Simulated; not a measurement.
**LaPb3 (Pm-3m): electron–phonon coupling and resistivity**

How good a conductor is LaPb3 (Pm-3m) when only phonons scatter, and how much computing does the answer need?

Main program and level: unnamed code; DFT PBEsol, scalar-relativistic, plane waves, PAW.

### Step 1. The starting structure

Symmetry: Pm-3m, No. 221, cubic system. The conventional cell has a = 4.893 Å, b = 4.893 Å, c = 4.893 Å, α = 90.00°, β = 90.00°, γ = 90.00°. Nearest to La lie 12 Pb at 3.46 Å. Nearest to Pb lie 4 La at 3.46 Å and 8 Pb at 3.46 Å. Farther neighbours are not listed.

### Step 2. Relaxing cell and atoms

Lattice constant and positions set the bands and the force constants, so the cell is relaxed first.

Contents of input.yaml:

```yaml
crystal:
  lattice:
    - [4.893, 0.0, 0.0]
    - [0.0, 4.893, 0.0]
    - [0.0, 0.0, 4.893]
  atoms:
    - { symbol: La, position: [0.0, 0.0, 0.0] }
    - { symbol: Pb, position: [0.0, 0.5, 0.5] }
    - { symbol: Pb, position: [0.5, 0.0, 0.5] }
    - { symbol: Pb, position: [0.5, 0.5, 0.0] }
kpoints:
  mp_grid: { grid: [6, 6, 6] }
hamiltonian:
  xc: pbesol
scf:
  occupations: { method: gaussian, width: 0.1 }
output:
  forces: true
  stress: true
  eigenvalues: true
  write_density: true
  write_potential: true
  elf: true
  volumetric_format: npy
relax:
  adjacent_minimum: "off"
  f_tol: 0.005
  max_steps: 80
  cell: { stress_tol: 0.05 }
```

On the command line:

```bash
$ dft run input.yaml --threads 8 --pin off --max-ram 16384MiB --backend cpu --events-out ev --progress --plain --runs-dir out
```

Numbers of over 12 decimals in the logs are rounded to 6 here.

What it wrote:

```text
Engine: dft, aarch64-unknown-linux-gnu
Pseudopotentials: kind: paw
Pseudopotential: La, paw, valence charge 11, recommended cutoff 420 eV (normal), La.paw
Pseudopotential: Pb, paw, valence charge 14, recommended cutoff 420 eV (normal), Pb.paw
Functional definition: PBEsol
  exchange = pbesol_x
  correlation = pbesol_c
Crystal: 4 atoms, lattice volume = 117.146 Å³
Basis set: ecut = 420 eV, 2301 PW (Γ), exchange–correlation on 72×72×72 points (8 copies of the dense FFT grid, shifted against one another)
Bands: 32, of which v1, the nominal top of the filled ones, is band 27 counted from 1 (26 counted from 0)
Symmetry: 48 space group operations
Space group: Pm-3m (ITA 221), of the structure as read, at distance tolerance 4.9e-5 Å
k-points: 20 of 216
Non-local potential: La, projectors of the file, l = 0: 3, l = 1: 2, l = 2: 2, l = 3: 3
Non-local potential: Pb, projectors of the file, l = 0: 2, l = 1: 2, l = 2: 2, l = 3: 2
PAW form: soft (Blöchl's): semilocal exchange-correlation on the pseudo side does not see the compensation charge
PAW frozen core: La, regenerated for the run's functional, and the local potential with it (the file was generated under x = pbe(κ = 0.804, μ = 0.219515), c = pbe(β = 0.066725))
PAW frozen core: Pb, regenerated for the run's functional, and the local potential with it (the file was generated under x = pbe(κ = 0.804, μ = 0.219515), c = pbe(β = 0.066725))
PAW one-centre angular grid: La, 590 points (default); XC on 64 Gauss nodes
PAW one-centre angular grid: Pb, 590 points (default); XC on 64 Gauss nodes
Initial density: superposition of atomic densities (neutral atoms: chi_scale 0, normalization atom), corrected by the library's trained network
Initial wavefunctions: pseudopotential atomic-orbital guess
Functional: x = pbesol(κ = 0.804, μ = 0.123457), c = pbesol(β = 0.046)
SCF iter   1: F=—  HF=-41428.055789 eV  |F-HF|=—  |Δ(HF+E_count)|=         —  Δρ=3.52e-3  dr2=3.19e-2  ethr=1.77e-3  ⟨swp⟩=6.0  Hψ=2611  notcnv=0
preconditioner: auto → Resta (q_TF=auto, 2.390 Å⁻¹)  ε∞=3.8  [insulator: Δε(μ)=0.134 eV  Ē_g=14.591 eV  σ=0.100 eV  W_gap=0.65  n_scr=26 (ndim 8)  ℏωp=24.5 eV  f_vac=0.000  D(μ)=1.86/eV (n_scr^D=6)  ε∞_Penn≈3.8]
SCF iter   2: F=—  HF=-41428.051017 eV  |F-HF|=—  |Δ(HF+E_count)|=   4.77e-3  Δρ=1.36e-3  dr2=2.32e-3  ethr=6.01e-5  ⟨swp⟩=2.5  Hψ=1105  notcnv=0  defer=11
SCF iter   3: F=—  HF=-41428.050557 eV  |F-HF|=—  |Δ(HF+E_count)|=   4.61e-4  Δρ=4.31e-4  dr2=2.56e-4  ethr=4.37e-6  ⟨swp⟩=2.6  Hψ=1161  notcnv=0  defer=11
SCF iter   4: F=—  HF=-41428.050514 eV  |F-HF|=—  |Δ(HF+E_count)|=   4.27e-5  Δρ=1.11e-4  dr2=1.54e-5  ethr=4.82e-7  ⟨swp⟩=2.2  Hψ=922  notcnv=0  defer=11
SCF iter   5: F=—  HF=-41428.050512 eV  |F-HF|=—  |Δ(HF+E_count)|=   2.14e-6  Δρ=2.01e-5  dr2=5.12e-7  ethr=2.90e-8  ⟨swp⟩=2.1  Hψ=777  notcnv=0  defer=11
SCF iter   6: F=-41428.050512 eV  HF=-41428.050512 eV  |F-HF|=9.53e-10  |Δ(HF+E_count)|=   1.89e-8  Δρ=2.72e-6  dr2=6.87e-9  ethr=1.89e-10  ⟨swp⟩=14.3  Hψ=5214  notcnv=0
SCF 1 converged in 6 iterations: F = -41428.050512 eV  dr2 = 6.87e-9
  greatest PAW one-centre occupation: 0.978 electrons in one spin orbital (limit 2), on the Pb atom at site 2 (counted from 0), in its partial waves of l = 2
relax step   1: F+E_penalty+E_count = -41428.05051207 eV  Δ(F+E_penalty+E_count) = +0.000e0 eV  max|allowed force component| = 1.071e-28 eV/Å  Δτ_max = 0.0000 Å  P = -0.403 GPa  Ω = 117.146 Å³  (6 SCF iters, dr2 threshold 1.00e-7 eV, accepted)
Crystal: 4 atoms, lattice volume = 115.907 Å³
Initial density: handed on by an earlier stage of this run
Initial wavefunctions: those handed on with the density
iter 1 solved again at ethr=2.67e-6 eV; its pass at ethr=3.10e-3 eV (dr2=1.42e-3 eV) is discarded
SCF iter   1: F=—  HF=-41428.052033 eV  |F-HF|=—  |Δ(HF+E_count)|=         —  Δρ=6.15e-4  dr2=1.92e-3  ethr=2.67e-6  ⟨swp⟩=2.7  Hψ=4082  notcnv=0
preconditioner: auto → Resta (q_TF=auto, 2.395 Å⁻¹)  ε∞=3.9  [insulator: Δε(μ)=0.139 eV  Ē_g=14.504 eV  σ=0.100 eV  W_gap=0.64  n_scr=26 (ndim 8)  ℏωp=24.6 eV  f_vac=0.000  D(μ)=1.75/eV (n_scr^D=6)  ε∞_Penn≈3.9]
SCF iter   2: F=—  HF=-41428.051554 eV  |F-HF|=—  |Δ(HF+E_count)|=   4.79e-4  Δρ=2.79e-4  dr2=1.66e-4  ethr=2.67e-6  ⟨swp⟩=2.0  Hψ=803  notcnv=0
SCF iter   3: F=—  HF=-41428.051510 eV  |F-HF|=—  |Δ(HF+E_count)|=   4.37e-5  Δρ=8.92e-5  dr2=1.68e-5  ethr=3.14e-7  ⟨swp⟩=2.0  Hψ=1104  notcnv=0
SCF iter   4: F=-41428.051505 eV  HF=-41428.051505 eV  |F-HF|=5.53e-8  |Δ(HF+E_count)|=   4.68e-6  Δρ=1.88e-5  dr2=2.74e-7  ethr=7.55e-10  ⟨swp⟩=12.2  Hψ=5921  notcnv=0
SCF 2 converged in 4 iterations: F = -41428.051505 eV  dr2 = 2.74e-7
  greatest PAW one-centre occupation: 0.978 electrons in one spin orbital (limit 2), on the Pb atom at site 1 (counted from 0), in its partial waves of l = 2
relax step   2: F+E_penalty+E_count = -41428.05150538 eV  Δ(F+E_penalty+E_count) = -9.933e-4 eV  max|allowed force component| = 1.384e-28 eV/Å  Δτ_max = 0.0000 Å  P = +0.183 GPa  Ω = 115.907 Å³  energy of the carried Pulay correction = +1.187e-4 eV  (4 SCF iters, dr2 threshold 4.00e-7 eV, accepted)
Crystal: 4 atoms, lattice volume = 116.290 Å³
iter 1 solved again at ethr=2.44e-7 eV; its pass at ethr=3.10e-3 eV (dr2=1.29e-4 eV) is discarded
SCF iter   1: F=—  HF=-41428.051740 eV  |F-HF|=—  |Δ(HF+E_count)|=         —  Δρ=1.91e-4  dr2=1.85e-4  ethr=2.44e-7  ⟨swp⟩=2.8  Hψ=3793  notcnv=0
preconditioner: auto → Resta (q_TF=auto, 2.393 Å⁻¹)  ε∞=3.9  [insulator: Δε(μ)=0.148 eV  Ē_g=14.534 eV  σ=0.100 eV  W_gap=0.67  n_scr=26 (ndim 8)  ℏωp=24.6 eV  f_vac=0.000  D(μ)=1.78/eV (n_scr^D=6)  ε∞_Penn≈3.9]
SCF iter   2: F=—  HF=-41428.051694 eV  |F-HF|=—  |Δ(HF+E_count)|=   4.53e-5  Δρ=8.41e-5  dr2=1.54e-5  ethr=2.44e-7  ⟨swp⟩=2.0  Hψ=798  notcnv=0
SCF iter   3: F=—  HF=-41428.051684 eV  |F-HF|=—  |Δ(HF+E_count)|=   1.05e-5  Δρ=2.63e-5  dr2=1.44e-6  ethr=2.90e-8  ⟨swp⟩=2.0  Hψ=1128  notcnv=0
SCF iter   4: F=-41428.051684 eV  HF=-41428.051684 eV  |F-HF|=3.11e-9  |Δ(HF+E_count)|=   4.51e-7  Δρ=4.81e-6  dr2=1.56e-8  ethr=1.57e-10  ⟨swp⟩=10.6  Hψ=5130  notcnv=0
SCF 3 converged in 4 iterations: F = -41428.051684 eV  dr2 = 1.56e-8
  greatest PAW one-centre occupation: 0.978 electrons in one spin orbital (limit 2), on the Pb atom at site 3 (counted from 0), in its partial waves of l = 2
relax step   3: F+E_penalty+E_count = -41428.05168353 eV  Δ(F+E_penalty+E_count) = -1.782e-4 eV  max|allowed force component| = 5.338e-29 eV/Å  Δτ_max = 0.0000 Å  P = -0.002 GPa  Ω = 116.290 Å³  energy of the carried Pulay correction = +8.182e-5 eV  (4 SCF iters, dr2 threshold 8.35e-8 eV, accepted)
Initial wavefunctions: pseudopotential atomic-orbital guess (no wavefunctions were taken with the density)
iter 1 solved again at ethr=1.75e-7 eV; its pass at ethr=3.10e-3 eV (dr2=9.29e-5 eV) is discarded
SCF iter   1: F=—  HF=-41428.051603 eV  |F-HF|=—  |Δ(HF+E_count)|=         —  Δρ=7.51e-6  dr2=1.67e-8  ethr=1.75e-7  ⟨swp⟩=4.2  Hψ=4694  notcnv=0
eigensolver tolerance schedule: the retry pair's looser diagonalisation over-reported the residual by 5575.79 of it (diagonalisation noise at 0.46 of the residual, at the tolerance the schedule requests for it); recorded, not acted on — ethr = c·dr2/N_el stays at c = 1.0e-1
preconditioner: auto → Resta (q_TF=auto, 2.393 Å⁻¹)  ε∞=3.9  [insulator: Δε(μ)=0.148 eV  Ē_g=14.525 eV  σ=0.100 eV  W_gap=0.67  n_scr=26 (ndim 8)  ℏωp=24.6 eV  f_vac=0.000  D(μ)=1.78/eV (n_scr^D=6)  ε∞_Penn≈3.9]
SCF iter   2: F=—  HF=-41428.051606 eV  |F-HF|=—  |Δ(HF+E_count)|=   3.22e-6  Δρ=4.07e-6  dr2=6.96e-9  ethr=3.14e-11  ⟨swp⟩=3.9  Hψ=1405  notcnv=0
SCF iter   3: F=—  HF=-41428.051606 eV  |F-HF|=—  |Δ(HF+E_count)|=   6.09e-9  Δρ=8.79e-7  dr2=1.86e-9  ethr=1.31e-11  ⟨swp⟩=2.3  Hψ=1170  notcnv=0
SCF iter   4: F=—  HF=-41428.051606 eV  |F-HF|=—  |Δ(HF+E_count)|=  4.29e-10  Δρ=2.60e-7  dr2=1.04e-10  ethr=3.51e-12  ⟨swp⟩=2.1  Hψ=886  notcnv=0
SCF iter   5: F=-41428.051606 eV  HF=-41428.051606 eV  |F-HF|=1.46e-11  |Δ(HF+E_count)|=  2.18e-11  Δρ=8.43e-8  dr2=7.73e-12  ethr=1.00e-12  ⟨swp⟩=7.7  Hψ=3413  notcnv=0
SCF 4 converged in 5 iterations: F = -41428.051606 eV  dr2 = 7.73e-12
relax step   4: F+E_penalty+E_count = -41428.05160586 eV  Δ(F+E_penalty+E_count) = +7.767e-5 eV  max|allowed force component| = 3.366e-29 eV/Å  Δτ_max = 0.0000 Å  P = -0.003 GPa  Ω = 116.290 Å³  stress off target by 2.66e-3 GPa  SCF on the basis re-selected at this cell (its energy is not comparable with the rows above)  (5 SCF iters)
basis re-selected at this cell: Δ(F+E_penalty+E_count) = +7.767e-5 eV, ΔP = -0.000 GPa vs the last step (what re-selecting the basis moved, of the pressure what is left beyond the Pulay correction that the steps carried, after the strain that the cell walked since its last selection, with what the two solves' SCF thresholds leave and, on support functions, any second-order correction that the steps lacked; it is no m [...]
SCF converged after 5 iterations
Free energy (F): -41428.051606 eV
Harris-Foulkes:  -41428.051606 eV  (|F-HF|=1.46e-11)
Internal energy: -41428.042711 eV  (E = F + TS)
E sigma→0 (E₀):  -41428.047159 eV
Entropy (-TS):   -0.008895 eV (-2.224 meV/atom)
Fermi energy:    12.273343 eV
--- Per-component energies (eV) ---
  E_band       = -89.720025
  E_kinetic    = 1065.344263
  E_local      = -3274.500578  (includes V_loc(G=0)·N_el)
  E_nonlocal   = 1152.931150
  E_hartree    = 1297.045004
  E_xc         = -795.953199
  E_vxc        = -546.737258  (∫ρ·V_xc dr)
  E_paw        = -36101.564582  (= ΣΔE_a)
  E_vpaw       = -1080.847724  (= ΣTr[D̂ρ^β])
  E_aug_tail   = 0.000135  (compensation charges beyond the density's cutoff)
  E_ewald      = -4771.700763
  E_core_change = 0.355859  (= ΣΔE_core)
  E_smearing   = -0.008895  (= −TS)
  E_closure    = -0.000000  (closes the sum)
  Σ components = -41428.051606   (vs F -41428.051606, Δ=0.00e0)
--- Forces (eV/Å), atoms counted from 1 ---
  atom   1  La     0.00000000    -0.00000000     0.00000000
  atom   2  Pb    -0.00000000    -0.00000000     0.00000000
  atom   3  Pb    -0.00000000     0.00000000    -0.00000000
  atom   4  Pb     0.00000000     0.00000000     0.00000000
  max |Σ_I F_I| component: 3.37e-29 eV/Å
--- Stress (GPa, compression-positive) ---
       -0.002662       0.000000       0.000000
        0.000000      -0.002662       0.000000
        0.000000       0.000000      -0.002662
  P = ⅓ Tr σ = -0.0027 GPa (-0.027 kbar)
--- Band table (eV; the first three rows and the last of 20) ---
  k-point 0: bands = [... 23 lower, 9.8038, 9.8038, 13.0144, 13.0144, 13.0144, 13.7967, 13.7967, 13.9505, ... 1 higher]
  k-point 1: bands = [... 23 lower, 9.8212, 10.1913, 11.9618, 12.6048, 12.6048, 13.8943, 13.9485, 13.9756, ... 1 higher]
  k-point 2: bands = [... 23 lower, 9.8091, 10.8663, 11.1245, 12.3196, 12.3196, 13.7930, 13.9470, 13.9936, ... 1 higher]
  k-point 19: bands = [... 23 lower, 9.6203, 9.6203, 9.6203, 13.8405, 13.8405, 13.8405, 13.9519, 13.9519, ... 1 higher]
--- Relaxed structure (3 steps of the walk, 3 accepted, 1 SCFs on fresh bases) ---
  F+E_penalty+E_count = -41428.05160586 eV   max|allowed force component| = 3.366e-29 eV/Å   (the final SCF, on the basis selected at the relaxed cell)
  cell:  # Å, volume = 116.2905 Å³
    - [4.881066, 0, 0]
    - [0, 4.881066, 0]
    - [0, 0, 4.881066]
  atoms:
    - { symbol: La, position: [0, 0, 0] }
    - { symbol: Pb, position: [0, 0.5, 0.5] }
    - { symbol: Pb, position: [0.5, 0, 0.5] }
    - { symbol: Pb, position: [0.5, 0.5, 0] }
```

It took 3.5 s on 8 threads of Arm Neoverse V1, shared host; peak memory 0.59 GiB.

Step by step:

| step | energy less that of the first step (eV) | largest force component (eV/Å) | pressure (GPa) | volume (Å³) |
| --- | --- | --- | --- | --- |
| 1 | 0.0000 | 0.0000 | -0.40 | 117.15 |
| 2 | -0.0010 | 0.0000 | 0.18 | 115.91 |
| 3 | -0.0012 | 0.0000 | 0.00 | 116.29 |
| 4* | -0.0011 | 0.0000 | 0.00 | 116.29 |

Relaxation steps marked * repeat the geometry before them on a plane-wave basis chosen anew for their cell, so energy and pressure can jump there.

Forces are held to the 48 operations that the run works with; a distortion that breaks them can't arise in this run.

| conventional cell, symmetrised | before | after | change |
| --- | --- | --- | --- |
| a (Å) | 4.893 | 4.881 | -0.2 % |
| b (Å) | 4.893 | 4.881 | -0.2 % |
| c (Å) | 4.893 | 4.881 | -0.2 % |
| volume (Å³/atom) | 29.29 | 29.07 | -0.7 % |

The relaxed structure:

```xyz
4
Lattice="4.8811 0.0000 0.0000 0.0000 4.8811 0.0000 0.0000 0.0000 4.8811" Properties=species:S:1:pos:R:3 pbc="T T T"
La    0.0000    0.0000    0.0000
Pb    0.0000    2.4405    2.4405
Pb    2.4405    0.0000    2.4405
Pb    2.4405    2.4405    0.0000
```

This step gave:

* pressure: -0.002662 GPa
* volume per atom: 29.07 Å³
* metallic on mesh: yes
* gap on the k-mesh: 0 eV

ELF in the ac plane at fractional y = 0.000, with atoms of La and Pb within 0.2 Å of it. It is the smooth field of the valence electrons, not physical close to the nuclei.

Values, 14 rows by 14 columns, each cell a mean:
```
0.19 0.59 0.81 0.54 0.12 0.10 0.17 0.19 0.14 0.08 0.27 0.71 0.77 0.37
0.73 0.81 0.74 0.36 0.12 0.18 0.27 0.28 0.24 0.14 0.18 0.55 0.80 0.77
0.74 0.66 0.43 0.19 0.20 0.33 0.37 0.38 0.36 0.27 0.17 0.27 0.55 0.71
0.30 0.23 0.16 0.20 0.35 0.39 0.39 0.38 0.39 0.39 0.28 0.17 0.18 0.27
0.08 0.10 0.19 0.34 0.40 0.40 0.37 0.35 0.38 0.40 0.39 0.27 0.14 0.08
0.12 0.18 0.30 0.39 0.39 0.32 0.13 0.08 0.20 0.38 0.39 0.36 0.24 0.14
0.17 0.22 0.33 0.39 0.39 0.23 0.03 0.01 0.08 0.35 0.38 0.38 0.28 0.19
0.15 0.20 0.32 0.39 0.39 0.27 0.07 0.03 0.13 0.37 0.39 0.37 0.27 0.17
0.09 0.13 0.24 0.37 0.39 0.38 0.27 0.23 0.32 0.40 0.39 0.33 0.18 0.10
0.13 0.12 0.14 0.26 0.39 0.39 0.39 0.39 0.39 0.40 0.35 0.20 0.12 0.12
0.58 0.48 0.27 0.17 0.26 0.37 0.39 0.39 0.39 0.34 0.20 0.19 0.36 0.54
0.80 0.80 0.63 0.27 0.14 0.24 0.32 0.33 0.30 0.19 0.16 0.43 0.74 0.81
0.45 0.71 0.80 0.48 0.12 0.13 0.20 0.22 0.18 0.10 0.23 0.66 0.81 0.59
0.03 0.45 0.80 0.58 0.13 0.09 0.15 0.17 0.12 0.08 0.30 0.74 0.73 0.19
```
Columns run along a (4.9 Å), rows up along c (4.9 Å). Atoms in or near the plane, at fractional coordinates: La at (0.00, 0.00), Pb at (0.50, 0.50).

Valence density in the ac plane at fractional y = 0.000, with atoms of La and Pb within 0.2 Å of it. It is the smooth field of the valence electrons, not physical close to the nuclei.

Ten steps, logarithmic in the rise over the least value, from '_' (0.1 e/Å³) to '@' (8.9 e/Å³), each cell a mean:
```
****++--..__________::==****
**++==::..__________..--++**
====--................::--==
::::......::------::......::
______..::==****++--::..____
______::==**%%%%##++--..____
____..::==##@@@@%%**--..____
______::==##@@@@%%**--..____
______..--++####**==::..____
........::--======::........
----::......::::::......::--
++++==::..____..____..--==++
****++--..__________::==++**
****++--..__________::==****
```
Columns run along a (4.9 Å), rows up along c (4.9 Å). Atoms in or near the plane, at fractional coordinates: La at (0.00, 0.00), Pb at (0.50, 0.50).

Electrostatic potential energy in the ac plane at fractional y = 0.000, with atoms of La and Pb within 0.2 Å of it. With pseudopotentials it is smooth inside the atoms' cores, unlike the true potential.

Ten even steps from '0' (-33 eV) to '9' (15 eV), each cell a mean:
```
30168999998401
01479999998620
45789999999864
88899877889988
99998521378999
99996111038999
99984034117999
99995023127999
99997200158999
88998754689998
67899998999876
12689999998741
00278999998510
60168999998403
```
Columns run along a (4.9 Å; values clipped at the 3rd and 97th percentile), rows up along c (4.9 Å). Atoms in or near the plane, at fractional coordinates: La at (0.00, 0.00), Pb at (0.50, 0.50).

The largest force is now zero by symmetry and the largest stress component 0.0027 GPa, small enough for phonons.

(Part 1 of 3 ends here.)

[Logs are printed without paths, hosts, clocks, repeated set-up lines and the standing remarks that a program may print on its own settings, such as how far it seeks lower states.]

[Hosts, paths, dates, database ids (printed as entryN), source tags and the programs' standing remarks are cut or masked in the printed files.]
